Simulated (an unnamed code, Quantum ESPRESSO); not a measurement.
# 1T-PbI2, 1 layer: the energy at a withheld member of a series

Method. Quantum ESPRESSO 7.5, PBE, GBRV ultrasoft. Cell and atoms are first relaxed; each strained cell is then held and the atoms relax in it. A periodic run with 15 Å of vacuum in the starting cell gives the vacuum levels, and bands follow along a path. The series steps biaxial strain. Energies count from the lowest.

| biaxial strain | energy (eV) |
| --- | --- |
| -4 % | 0.0378 |
| -3 % | 0.0212 |
| -2 % | 0.0095 |
| -1 % | 0.0025 |
| 0 % | 0.0000 |
| 1 % | 0.0018 |
| 2 % | 0.0075 |
| 3 % | 0.0171 |

One more run was made and is withheld. What is the energy at 4 %?

**Fit.** The rows at 2 % and 3 % give a slope of (0.0171 − (0.0075))/(3 − (2)) = 0.0096, so a straight line gives 0.0267 eV. A parabola through these and the row at 1 % gives 0.0306 eV.

**Check.** 0.0303 eV. The line misses by −0.0036 and the parabola by +0.0003 eV. The parabola does better.

Caveats: Semilocal gaps are too small; the 1×1 cell can't ripple over many cells under compression as a free sheet would. No spin-orbit coupling.

Measured cost of this study's runs, whether or not they are used above (PBE, PbI2, 3 atoms), all on 4 MPI ranks of AMD EPYC 7R13 (Zen 3), shared host:

| program | run | k-mesh | cutoff | runs | wall time |
| --- | --- | --- | --- | --- | --- |
| Quantum ESPRESSO's pw.x | relaxation of atoms | 6×6×1 | 50 Ry | 9 | 19 s to 2 min each |
| Quantum ESPRESSO's pw.x | SCF | 6×6×1 | 40 Ry | 9 | 10 to 14 s each |
| Quantum ESPRESSO's pp.x | post-processing | – | – | 9 | 1.6 to 1.7 s each |
| Quantum ESPRESSO's pw.x | bands at fixed density | – | 40 Ry | 9 | 22 to 26 s each |

Each time is that of one step. Some steps read the files of earlier runs, which need not all be listed here.
